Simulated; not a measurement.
# Te on Mg(0001), fcc start, 2x2 cell: photoemission fingerprints, part 2 of 3

Aim: how the adsorbate changes the work function, the valence spectrum and the core levels in Te on Mg(0001), fcc start, 2x2 cell.

DFT, PBE, plane-wave PAW, default files, scalar-relativistic (the session's first sound run).

So far, work function, upper face (eV): step 2 (the clean face) 3.76; step 3 (relaxing the atoms) 4.67.

## Step 4: Bands by layer (continued)

The DOS has structure finer than the step of the table below, so its rows give means over 0.5 eV, whole bins alone (the curve runs from -12.5 to 4.38 eV). Peaks (eV: height): total 1.07: 11.2, 2.27: 11.8, 2.98: 10.7, 3.98: 14.8; Mg 3s -4.12: 6.58, -3.12: 5.52, -2.52: 5.89, -1.62: 5.30; Mg 3p* 1.68: 8.96, 2.27: 9.55, 2.98: 9.65, 3.98: 13.3; Te 5p -2.42: 3.33; Te 5s -10.62: 5.91.

* holds the states left over by the projection beside any projected weight of its own. The DOS by E, zero at the Fermi level; means over each step; values in states/eV/cell:

| E (eV) | total | Mg 3s | Mg 3p* | Te 5p | Te 5s |
| --- | --- | --- | --- | --- | --- |
| -11.5 | 0 | 0 | 0 | 0 | 0 |
| -11.0 | 0.329 | 0.0299 | 8.9e-4 | 0.00253 | 0.295 |
| -10.5 | 3.65 | 0.331 | 0.00981 | 0.0280 | 3.28 |
| -10.0 | 0.0192 | 0.00174 | 5.1e-5 | 1.5e-4 | 0.0173 |
| -9.5 | 0 | 0 | 0 | 0 | 0 |
| -9.0 | 0 | 0 | 0 | 0 | 0 |
| -8.5 | 0 | 0 | 0 | 0 | 0 |
| -8.0 | 0 | 0 | 0 | 0 | 0 |
| -7.5 | 0 | 0 | 0 | 0 | 0 |
| -7.0 | 0.0294 | 0.0290 | 1.2e-4 | 6.7e-5 | 2.4e-4 |
| -6.5 | 1.07 | 1.05 | 0.00473 | 0.00278 | 0.00813 |
| -6.0 | 1.69 | 1.66 | 0.0128 | 0.00876 | 0.0153 |
| -5.5 | 3.11 | 3.00 | 0.0408 | 0.0330 | 0.0391 |
| -5.0 | 3.51 | 3.36 | 0.0647 | 0.0565 | 0.0285 |
| -4.5 | 3.25 | 2.97 | 0.113 | 0.120 | 0.0458 |
| -4.0 | 5.63 | 5.01 | 0.254 | 0.306 | 0.0618 |
| -3.5 | 4.62 | 3.72 | 0.303 | 0.550 | 0.0453 |
| -3.0 | 6.55 | 4.73 | 0.564 | 1.21 | 0.0354 |
| -2.5 | 8.81 | 5.10 | 0.990 | 2.70 | 0.0211 |
| -2.0 | 6.59 | 3.46 | 1.26 | 1.86 | 0.00338 |
| -1.5 | 8.22 | 4.26 | 2.38 | 1.57 | 0.00317 |
| -1.0 | 7.35 | 3.26 | 3.27 | 0.822 | 0.00443 |
| -0.5 | 7.47 | 2.57 | 4.31 | 0.589 | 0.00596 |
| 0.0 | 8.36 | 2.44 | 5.52 | 0.397 | 0.00622 |
| 0.5 | 6.09 | 1.85 | 3.96 | 0.269 | 0.00639 |
| 1.0 | 9.33 | 2.84 | 6.22 | 0.264 | 0.00623 |
| 1.5 | 8.64 | 1.47 | 6.99 | 0.174 | 0.00548 |
| 2.0 | 9.05 | 1.53 | 7.38 | 0.127 | 0.00548 |
| 2.5 | 9.49 | 1.55 | 7.82 | 0.118 | 0.00353 |
| 3.0 | 9.62 | 0.934 | 8.55 | 0.125 | 0.00789 |
| 3.5 | 10.4 | 0.985 | 9.30 | 0.0890 | 0.00581 |
| 4.0 | 13.5 | 1.14 | 12.3 | 0.106 | 0.00586 |

Sums over each group's atoms; a table of it gives point samples, which can step over narrow peaks. Table of DOS of the group by E, zero at the Fermi level; values in states/eV:

| E (eV) | other layers: Mg 3s | layer 3: Mg 3s | layer 2: Mg 3s | layer 1: Mg 3s | adsorbate: Te 5p | adsorbate: Te 5s |
| --- | --- | --- | --- | --- | --- | --- |
| -11.5 | 0 | 0 | 0 | 0 | 0 | 0 |
| -11.0 | 0 | 2.1e-6 | 9.0e-6 | 0.0106 | 8.9e-4 | 0.104 |
| -10.5 | 3.2e-6 | 7.9e-5 | 3.2e-4 | 0.423 | 0.0358 | 4.19 |
| -10.0 | 0 | 0 | 0 | 4.5e-5 | 3.8e-6 | 4.5e-4 |
| -9.5 | 0 | 0 | 0 | 0 | 0 | 0 |
| -9.0 | 0 | 0 | 0 | 0 | 0 | 0 |
| -8.5 | 0 | 0 | 0 | 0 | 0 | 0 |
| -8.0 | 0 | 0 | 0 | 0 | 0 | 0 |
| -7.5 | 0 | 0 | 0 | 0 | 0 | 0 |
| -7.0 | 0.00124 | 0.00432 | 0.00407 | 8.4e-4 | 2.4e-5 | 8.9e-5 |
| -6.5 | 0.138 | 0.483 | 0.459 | 0.0983 | 0.00295 | 0.00944 |
| -6.0 | 0.210 | 0.569 | 0.565 | 0.175 | 0.00722 | 0.0131 |
| -5.5 | 0.661 | 0.881 | 0.930 | 0.602 | 0.0345 | 0.0398 |
| -5.0 | 0.677 | 1.05 | 1.05 | 0.727 | 0.0567 | 0.0269 |
| -4.5 | 0.702 | 0.649 | 0.624 | 0.700 | 0.100 | 0.0452 |
| -4.0 | 1.25 | 1.29 | 1.31 | 1.36 | 0.301 | 0.0617 |
| -3.5 | 1.06 | 0.725 | 0.579 | 1.14 | 0.528 | 0.0440 |
| -3.0 | 1.24 | 1.04 | 1.40 | 1.29 | 1.22 | 0.0363 |
| -2.5 | 1.66 | 1.48 | 1.53 | 0.965 | 3.00 | 0.0218 |
| -2.0 | 1.03 | 0.895 | 0.745 | 0.539 | 1.77 | 0.00241 |
| -1.5 | 1.41 | 1.17 | 1.02 | 0.929 | 1.72 | 0.00271 |
| -1.0 | 0.835 | 0.882 | 0.776 | 0.832 | 0.843 | 0.00495 |
| -0.5 | 0.777 | 0.509 | 0.593 | 0.701 | 0.668 | 0.00749 |
| 0.0 | 0.503 | 0.546 | 0.689 | 0.658 | 0.410 | 0.00633 |
| 0.5 | 0.424 | 0.334 | 0.266 | 0.514 | 0.248 | 0.00657 |
| 1.0 | 0.857 | 0.725 | 0.668 | 0.807 | 0.276 | 0.00592 |
| 1.5 | 0.324 | 0.317 | 0.328 | 0.388 | 0.169 | 0.00441 |
| 2.0 | 0.349 | 0.388 | 0.380 | 0.382 | 0.126 | 0.00574 |
| 2.5 | 0.400 | 0.258 | 0.308 | 0.528 | 0.115 | 0.00296 |
| 3.0 | 0.220 | 0.164 | 0.182 | 0.360 | 0.130 | 0.00845 |
| 3.5 | 0.223 | 0.199 | 0.273 | 0.336 | 0.0908 | 0.00568 |
| 4.0 | 0.314 | 0.264 | 0.232 | 0.408 | 0.113 | 0.00607 |

This run's widths, added to any smearing of the DOS itself: Gaussian 0.1 eV, Lorentzian 0.1 eV. Table of intensity by binding energy, zero at the Fermi level; values in % of the maximum within 13 eV:

| binding energy (eV) | 21.2 eV | 150 eV | 1486.7 eV | 5950 eV | 8047.8 eV |
| --- | --- | --- | --- | --- | --- |
| -1 | 0.434 | 0.303 | 0.319 | 0.190 | 0.161 |
| 0 | 9.67 | 9.68 | 7.67 | 4.24 | 3.55 |
| 1 | 32.4 | 22.1 | 23.4 | 13.8 | 11.6 |
| 2 | 62.4 | 27.2 | 37.7 | 23.8 | 20.2 |
| 3 | 45.1 | 27.9 | 33.7 | 20.3 | 17.2 |
| 4 | 15.0 | 18.5 | 19.1 | 10.7 | 9.12 |
| 5 | 6.19 | 11.7 | 11.8 | 6.24 | 5.25 |
| 6 | 1.91 | 4.13 | 4.46 | 2.38 | 2.01 |
| 7 | 0.233 | 0.353 | 0.386 | 0.236 | 0.207 |
| 8 | 0.117 | 0.200 | 0.213 | 0.164 | 0.154 |
| 9 | 0.0896 | 0.326 | 0.335 | 0.305 | 0.299 |
| 10 | 0.179 | 2.33 | 2.33 | 2.31 | 2.31 |
| 11 | 0.340 | 5.53 | 5.53 | 5.52 | 5.52 |
| 12 | - | 0.350 | 0.353 | 0.342 | 0.339 |

Maxima picked by a test of local sharpness, so broad peaks and shoulders can be missing; peaks within 0.45 eV of a curve's cut are left out. Valence peaks, by row, the first 40 of 43 rows:

| photon energy (eV) | binding energy (eV) | height (% of the maximum within 13 eV) | main shell | its share (%) |
| --- | --- | --- | --- | --- |
| 21.2 | 10.6 | 5.452 | Te 5s | 60.28 |
| 21.2 | 5.6 | 4.385 | Mg 3s | 71.31 |
| 21.2 | 5.4 | 4.517 | Mg 3s | 65.4 |
| 21.2 | 4.9 | 7.402 | Mg 3s | 59.74 |
| 21.2 | 4.15 | 16.25 | Te 5p | 62.98 |
| 21.2 | 2.4 | 100 | Te 5p | 94.88 |
| 21.2 | 1.65 | 61.66 | Te 5p | 91.6 |
| 150 | 10.6 | 100 | Te 5s | 96.58 |
| 150 | 6.15 | 4.662 | Mg 3s | 90.37 |
| 150 | 5.65 | 9.596 | Mg 3s | 87 |
| 150 | 5.45 | 9.366 | Mg 3s | 85.68 |
| 150 | 4.9 | 13.73 | Mg 3s | 86.92 |
| 150 | 4.15 | 21.42 | Mg 3s | 76.91 |
| 150 | 3.75 | 18.26 | Mg 3s | 68.89 |
| 150 | 3.05 | 28.24 | Mg 3s | 54.29 |
| 150 | 2.45 | 42.75 | Te 5p | 65.13 |
| 150 | 1.6 | 32.02 | Te 5p | 52.23 |
| 150 | 0.9 | 22.67 | Mg 3s | 44.37 |
| 1487 | 10.6 | 100 | Te 5s | 97.63 |
| 1487 | 6.15 | 5.128 | Mg 3s | 90.01 |
| 1487 | 5.65 | 9.913 | Mg 3s | 85.56 |
| 1487 | 5.45 | 9.463 | Mg 3s | 83.39 |
| 1487 | 4.9 | 13.86 | Mg 3s | 83.7 |
| 1487 | 4.15 | 21.72 | Mg 3s | 69.43 |
| 1487 | 3.75 | 19.6 | Mg 3s | 58.94 |
| 1487 | 2.45 | 60.3 | Te 5p | 76.16 |
| 1487 | 1.6 | 40.49 | Te 5p | 68.13 |
| 5950 | 10.6 | 100 | Te 5s | 98.86 |
| 5950 | 5.65 | 5.367 | Mg 3s | 76.74 |
| 5950 | 5.45 | 5.162 | Mg 3s | 73.98 |
| 5950 | 4.9 | 7.382 | Mg 3s | 75.79 |
| 5950 | 4.15 | 12.21 | Mg 3s | 59.2 |
| 5950 | 3.75 | 11.34 | Mg 3s | 48.81 |
| 5950 | 2.4 | 38.27 | Te 5p | 81.84 |
| 5950 | 1.65 | 24.83 | Te 5p | 75.09 |
| 8048 | 10.6 | 100 | Te 5s | 99.07 |
| 8048 | 5.65 | 4.563 | Mg 3s | 73.86 |
| 8048 | 5.45 | 4.398 | Mg 3s | 71.02 |
| 8048 | 4.9 | 6.219 | Mg 3s | 73.54 |
| 8048 | 4.15 | 10.39 | Mg 3s | 56.83 |

From the Fermi level. Table of planar mean, electrostatic potential by z:

| z (Å) | planar mean, electrostatic potential (eV) |
| --- | --- |
| 0.0 | 4.27 |
| 0.5 | 4.08 |
| 1.0 | 3.89 |
| 1.5 | 3.74 |
| 2.0 | 3.74 |
| 2.5 | 3.73 |
| 3.0 | 3.73 |
| 3.5 | 3.73 |
| 4.0 | 3.72 |
| 4.5 | 3.69 |
| 5.0 | 3.59 |
| 5.5 | 3.29 |
| 6.0 | 2.45 |
| 6.5 | 0.254 |
| 7.0 | -5.33 |
| 7.5 | -11.9 |
| 8.0 | -5.16 |
| 8.5 | 0.155 |
| 9.0 | 0.588 |
| 9.5 | -3.56 |
| 10.0 | -11.4 |
| 10.5 | -6.90 |
| 11.0 | -0.345 |
| 11.5 | 0.806 |
| 12.0 | -2.29 |
| 12.5 | -10.6 |
| 13.0 | -8.53 |
| 13.5 | -0.939 |
| 14.0 | 0.937 |
| 14.5 | -1.35 |
| 15.0 | -9.23 |
| 15.5 | -10.3 |
| 16.0 | -2.31 |
| 16.5 | 0.306 |
| 17.0 | 1.62 |
| 17.5 | 2.89 |
| 18.0 | 2.16 |
| 18.5 | 3.76 |
| 19.0 | 4.45 |
| 19.5 | 4.62 |
| 20.0 | 4.66 |
| 20.5 | 4.67 |
| 21.0 | 4.67 |
| 21.5 | 4.67 |
| 22.0 | 4.67 |
| 22.5 | 4.67 |
| 23.0 | 4.67 |
| 23.5 | 4.66 |
| 24.0 | 4.48 |

The intensity, Mg L2,3 has structure finer than the step of the table below, so its rows give means over 0.5 eV, whole bins alone (the curve runs from -12.5 to 1.38 eV). Peaks (eV: height): -5.62: 56.8, -4.92: 76.8, -4.12: 99.4, -3.12: 89.3, -2.52: 95.6, -1.62: 85.3.

Shapes are the site's partial DOS without matrix elements, which overweights lines from ligand s bands. Table of intensity, Mg L2,3 by emission energy less the core level's binding energy, zero at the Fermi level; means over each step:

emission energy less the core level's binding energy (eV), intensity, Mg L2,3 (% of the unpolarised maximum) and a bar:
```
    -11.5        0.0 
    -11.0        0.8 
    -10.5        5.3 ##
    -10.0        0.1 
     -9.5        0.0 
     -9.0        0.0 
     -8.5        0.0 
     -8.0        0.0 
     -7.5        0.0 
     -7.0        0.9 
     -6.5       18.0 ######
     -6.0       29.2 ##########
     -5.5       49.8 #################
     -5.0       56.8 ####################
     -4.5       53.9 ###################
     -4.0       83.9 #############################
     -3.5       65.2 #######################
     -3.0       81.0 ############################
     -2.5       86.0 ##############################
     -2.0       61.5 #####################
     -1.5       71.9 #########################
     -1.0       55.7 ###################
     -0.5       44.7 ################
      0.0       20.5 #######
      0.5        0.1 
      1.0        0.0
```

Window up to 4.4 eV. Shell moments, by row:

| element | shell | occupied states an atom | centre of occupied part (eV) | rms width of occupied part (eV) | centre up to the window's top (eV) | rms width up to the window's top (eV) |
| --- | --- | --- | --- | --- | --- | --- |
| Te | 5s | 1.958 | -10.04 | 1.833 | -9.88 | 2.299 |
| Te | 5p | 5.035 | -2.197 | 1.054 | -1.7 | 1.684 |
| Mg | 3s | 1.429 | -3.179 | 1.783 | -2.027 | 2.684 |
| Mg | 3p* | 0.5096 | -1.175 | 1.049 | 1.866 | 1.909 |

Shapes are the site's partial DOS without matrix elements, which overweights lines from ligand s bands. Emission peaks, by row:

| line | energy (eV) | height (%) |
| --- | --- | --- |
| Mg L2,3 | -5.65 | 57.2 |
| Mg L2,3 | -4.9 | 77.81 |
| Mg L2,3 | -4.15 | 100 |
| Mg L2,3 | -3.1 | 90.71 |
| Mg L2,3 | -2.5 | 96.56 |
| Mg L2,3 | -1.6 | 85.74 |
| Mg L2,3 | -0.9 | 61.8 |
| Mg L2,3 | -0.2 | 41.31 |

The spectra weight each projected shell by its atomic cross section (Dirac–Hartree–Slater) and angular factor, for unpolarised light with the analyser at 60° from the beam. Broadening, on top of any smearing of the DOS itself: a Gaussian of 0.1 eV and a Lorentzian of 0.1 eV plus 0 times the binding energy (full widths), Fermi edge at 300 K. Each atom is damped by exp[−depth/(λ cos θ)], θ = 60° from the normal, λ from the universal curve. Curves are cut 10 eV under the photon energy, above any shell that the free atom's threshold puts out of reach, or at the lower edge of the window: 11.2 eV at 21.2 eV, 12.6 eV at 150 eV, 12.6 eV at 1486.7 eV, 12.6 eV at 5950 eV and 12.6 eV at 8047.8 eV. A star in tables and legends marks shells that hold the states left over by the projection (21.4 % of the filled ones), a stand-in for orbitals that the files don't project on. Dipole terms alone, which is rough above 3 keV; no background, satellites or final-state effects.

How the area divides among the shells (%):

| shell | 21.2 eV | 150 eV | 1486.7 eV | 5950 eV | 8047.8 eV |
| --- | --- | --- | --- | --- | --- |
| Te 5s | 0.8 | 25.5 | 22.9 | 34.0 | 38.0 |
| Te 5p | 85.7 | 29.4 | 43.1 | 42.5 | 40.5 |
| Mg 3s | 12.3 | 38.7 | 33.1 | 23.4 | 21.4 |
| Mg 3p* | 1.2 | 6.4 | 0.8 | 0.1 | 0.1 |

Cross sections used, in Mb an electron:

| shell | 21.2 eV | 150 eV | 1486.7 eV | 5950 eV | 8047.8 eV |
| --- | --- | --- | --- | --- | --- |
| Te 5s | 0.034 | 0.027 | 8.4e-4 | 6.2e-5 | 3.3e-5 |
| Te 5p | 1.4 | 0.013 | 6.2e-4 | 3.1e-5 | 1.4e-5 |
| Mg 3s | 0.12 | 0.016 | 1.8e-4 | 4.8e-6 | 2.0e-6 |
| Mg 3p* | 0.039 | 0.0072 | 1.3e-5 | 9.1e-8 | 2.9e-8 |

Regions along c: top from 14.0 to 21.4 Å, middle from 10.6 to 14.0 Å, bottom from 3.5 to 10.6 Å.

States with weight above 0.08 nearest the zero at K of the zone, within the window kept, -6.6 to 3.2 eV (levels that the program groups as degenerate share a row):

| E (eV) | weight, total | weight, top | weight, middle | weight, bottom |
| --- | --- | --- | --- | --- |
| -0.78 | 0.19 | 0.17 | 0.02 | 0.00 |
| -0.70 | 0.17 | 0.14 | 0.03 | 0.00 |
| -0.46 | 0.63 | 0.23 | 0.28 | 0.12 |
| -0.28 | 0.96 | 0.05 | 0.37 | 0.54 |
| -0.28 | 0.95 | 0.09 | 0.65 | 0.20 |
| -0.18 | 0.57 | 0.03 | 0.20 | 0.34 |
| 0.36 | 0.72 | 0.44 | 0.14 | 0.14 |
| 0.37 | 0.98 | 0.06 | 0.14 | 0.77 |
| 0.42 | 0.78 | 0.23 | 0.17 | 0.38 |
| 0.90 | 0.15 | 0.11 | 0.02 | 0.01 |

States with weight above 0.08 nearest the zero at Γ of the zone, within the window kept, -6.6 to 3.2 eV (levels that the program groups as degenerate share a row):

| E (eV) | weight, total | weight, top | weight, middle | weight, bottom |
| --- | --- | --- | --- | --- |
| -4.51 | 0.96 | 0.30 | 0.29 | 0.36 |
| -2.89 | 0.80 | 0.24 | 0.20 | 0.36 |
| -2.17 | 0.31 | 0.12 | 0.05 | 0.14 |
| -1.68 | 0.10 | 0.04 | 0.02 | 0.04 |
| -0.99 | 0.61 | 0.16 | 0.18 | 0.27 |
| -0.45 | 0.28 | 0.11 | 0.07 | 0.10 |
| 0.89 | 0.22 | 0.07 | 0.04 | 0.10 |
| 1.42 | 0.76 | 0.23 | 0.14 | 0.38 |
| 2.78 | 0.21 | 0.09 | 0.02 | 0.08 |
| 3.09 | 0.85 | 0.19 | 0.11 | 0.39 |

States with weight above 0.08 nearest the zero at M of the zone, within the window kept, -6.6 to 3.2 eV (levels that the program groups as degenerate share a row):

| E (eV) | weight, total | weight, top | weight, middle | weight, bottom |
| --- | --- | --- | --- | --- |
| -1.68 | 0.30 | 0.03 | 0.10 | 0.17 |
| -1.17 | 0.67 | 0.18 | 0.11 | 0.38 |
| -1.11 | 0.33 | 0.08 | 0.06 | 0.19 |
| -0.99 | 0.13 | 0.05 | 0.03 | 0.05 |
| -0.81 | 0.60 | 0.20 | 0.18 | 0.22 |
| -0.45 | 0.24 | 0.07 | 0.09 | 0.08 |
| 0.21 | 0.62 | 0.17 | 0.20 | 0.26 |
| 0.35 | 0.33 | 0.08 | 0.11 | 0.14 |
| 0.68 | 0.61 | 0.18 | 0.21 | 0.22 |
| 0.89 | 0.26 | 0.07 | 0.08 | 0.11 |

The largest force component on a free atom is 0.003 eV/Å, so the atoms are at rest for these settings too. At the Fermi level the DOS is 8.47 states/eV a cell.

## Step 5: With spin–orbit coupling

This step: DFT, PBE, plane-wave PAW, default files, with spin-orbit coupling.

Spin–orbit coupling splits and shifts levels of heavy atoms, so the bands are solved again with spinors.

Contents of input.yaml:

```yaml
crystal:
  lattice:
    - [6.38, 0.0, 0.0]
    - [3.19, 5.5252420761, 0.0]
    - [0.0, 0.0, 24.535]
  atoms:
    - { symbol: Te, position: [0.1667408894, 0.1666670626, 0.708174298] }
    - { symbol: Mg, position: [-0.003675846, -0.0036958535, 0.6240618576] }
    - { symbol: Mg, position: [0.5074353381, -0.0037079136, 0.6240498029] }
    - { symbol: Mg, position: [-0.0036817461, 0.5074030193, 0.6240556632] }
    - { symbol: Mg, position: [0.5000157297, 0.5000002339, 0.6192781069] }
    - { symbol: Mg, position: [0.8354517781, 0.3322778277, 0.5165954838] }
    - { symbol: Mg, position: [0.3322844233, 0.3322769861, 0.5165936698] }
    - { symbol: Mg, position: [0.8333469459, 0.8333334142, 0.5178791816] }
    - { symbol: Mg, position: [0.3322848878, 0.8354450942, 0.5165945828] }
    - { symbol: Mg, position: [0.0, 0.0, 0.411453026] }
    - { symbol: Mg, position: [0.5, 0.0, 0.411453026] }
    - { symbol: Mg, position: [0.0, 0.5, 0.411453026] }
    - { symbol: Mg, position: [0.5, 0.5, 0.411453026] }
    - { symbol: Mg, position: [0.833333333, 0.333333333, 0.305685755] }
    - { symbol: Mg, position: [0.333333333, 0.333333333, 0.305685755] }
    - { symbol: Mg, position: [0.833333333, 0.833333333, 0.305685755] }
    - { symbol: Mg, position: [0.333333333, 0.833333333, 0.305685755] }
kpoints:
  mp_grid: { grid: [6, 6, 1] }
  band_path:
    path:
      - [0.6666666666667, 0.3333333333333, 0.0]
      - [0.0, 0.0, 0.0]
      - [0.5, 0.0, 0.0]
      - [0.6666666666667, 0.3333333333333, 0.0]
    npoints: 20
scf:
  occupations: { method: fermi_dirac, width: 0.05 }
  n_extra_bands: 50
hamiltonian:
  xc: pbe
  pseudopotentials: { kind: paw_fr }
output:
  forces: true
  write_potential: true
  volumetric_format: []
  fatbands: true
efield:
  axis: 3
  dipole_correction: true
magnetization:
  noncollinear: true
  spin_orbit: true
```

On the command line:

```console
$ dft run input.yaml --threads 8 --pin off --max-ram 20480MiB --backend cpu --events-out ev --progress --plain --runs-dir out
```

It took 7 min on 8 threads of AMD EPYC 9B45 (Zen 5), shared host; peak memory 17 GiB; 56 min of CPU time.

Numbers from this step:

```
free energy               : -37763.0636 eV
energy at zero smearing   : -37763.0290 eV
smearing term TS          : 0.06927 eV
Fermi energy              : 0.5088 eV
work function, upper face : 4.653 eV
```

(Part 2 of 3 ends here.)

[Logs are printed without paths, hosts, clocks, repeated set-up lines and the standing remarks that a program may print on its own settings, such as how far it seeks lower states.]

[Hosts, paths, dates, database ids (printed as entryN), source tags and the programs' standing remarks are cut or masked in the printed files.]

[Maps of the electrostatic potential energy from the program leave out the sawtooth potential of an applied field or a dipole correction, so their vacuum need not be flat; work functions include it.]
